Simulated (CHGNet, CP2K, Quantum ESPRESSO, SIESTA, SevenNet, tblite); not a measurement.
# Counterpoise by hand: twisted Janus MoSSe bilayer, 87.80° (78 atoms), CP2K double zeta, PBE+D3(BJ)

The cell holds 78 atoms (26 Mo, 26 S and 26 Se). Recipe: Janus MoSSe (a = 3.22 Å) under Janus MoSSe (a = 3.22 Å), bilayer, commensurate cell of 13 unit cells a layer, twist 87.80 deg; facing planes 3.2 Å apart; 12 Å of vacuum; layers as built, displaced by a Gaussian of 0.01 Å.

Calculated with CP2K 2026.2: PBE+D3(BJ); DZVP-MOLOPT-SR, GTH-PBE potentials, 600 Ry; k-points Γ. All runs use one cell and frozen positions; the face is 116.7 Å².

```
                                              run  free energy (eV)
                                       whole cell        -62261.328
                                 lower part alone        -31128.775
                                 upper part alone        -31128.790
lower part, with the upper part's basis functions        -31129.224
upper part, with the lower part's basis functions        -31128.896
```

**Question.** Find the interaction energy per area with and without counterpoise, and the basis set superposition error of each part.

Worked:

Uncorrected: -62261.328 − (-31128.775) − (-31128.790) = -3.763 eV, or -32.2 meV/Å².

The added functions change the lower part by -31129.224 − (-31128.775) = -0.449 eV and the upper part by -31128.896 − (-31128.790) = -0.106 eV, both downwards, as a larger basis should.

Counterpoise: -62261.328 − (-31129.224) − (-31128.896) = -3.208 eV, or -27.5 meV/Å².

A plane-wave run of the same three cells (Quantum ESPRESSO, PBE+D3(BJ); plane waves, SSSP efficiency, 45/360 Ry; k-points Γ), whose basis doesn't follow the atoms, gives -3.227 eV, or -27.6 meV/Å². The uncorrected value lies 4.6 meV/Å² from it and the corrected one 0.2, on the other side.

Limits: the two programs also differ in potentials, and the geometry isn't a DFT minimum.

Wall times in the study that this comes from, which may hold more runs than are used here (PBE+D3(BJ), MoSeS, k-mesh 1×1×1), on shared hosts:

| program | run | atoms | basis | hardware | runs | wall time |
| --- | --- | --- | --- | --- | --- | --- |
| Quantum ESPRESSO's pw.x | SCF | 78 | – | 4 MPI ranks of Arm Neoverse V2 | 1 | 7.6 min |
| Quantum ESPRESSO's pw.x | SCF | 39 | – | 4 MPI ranks of Arm Neoverse V2 | 2 | 3.3 to 3.7 min each |

[Logs are printed without paths, hosts, clocks, repeated set-up lines and the standing remarks that a program may print on its own settings, such as how far it seeks lower states.]

[Hosts, paths, dates, database ids (printed as entryN), source tags and the programs' standing remarks are cut or masked in the printed files.]

[This study's Quantum ESPRESSO runs used version 7.5.]
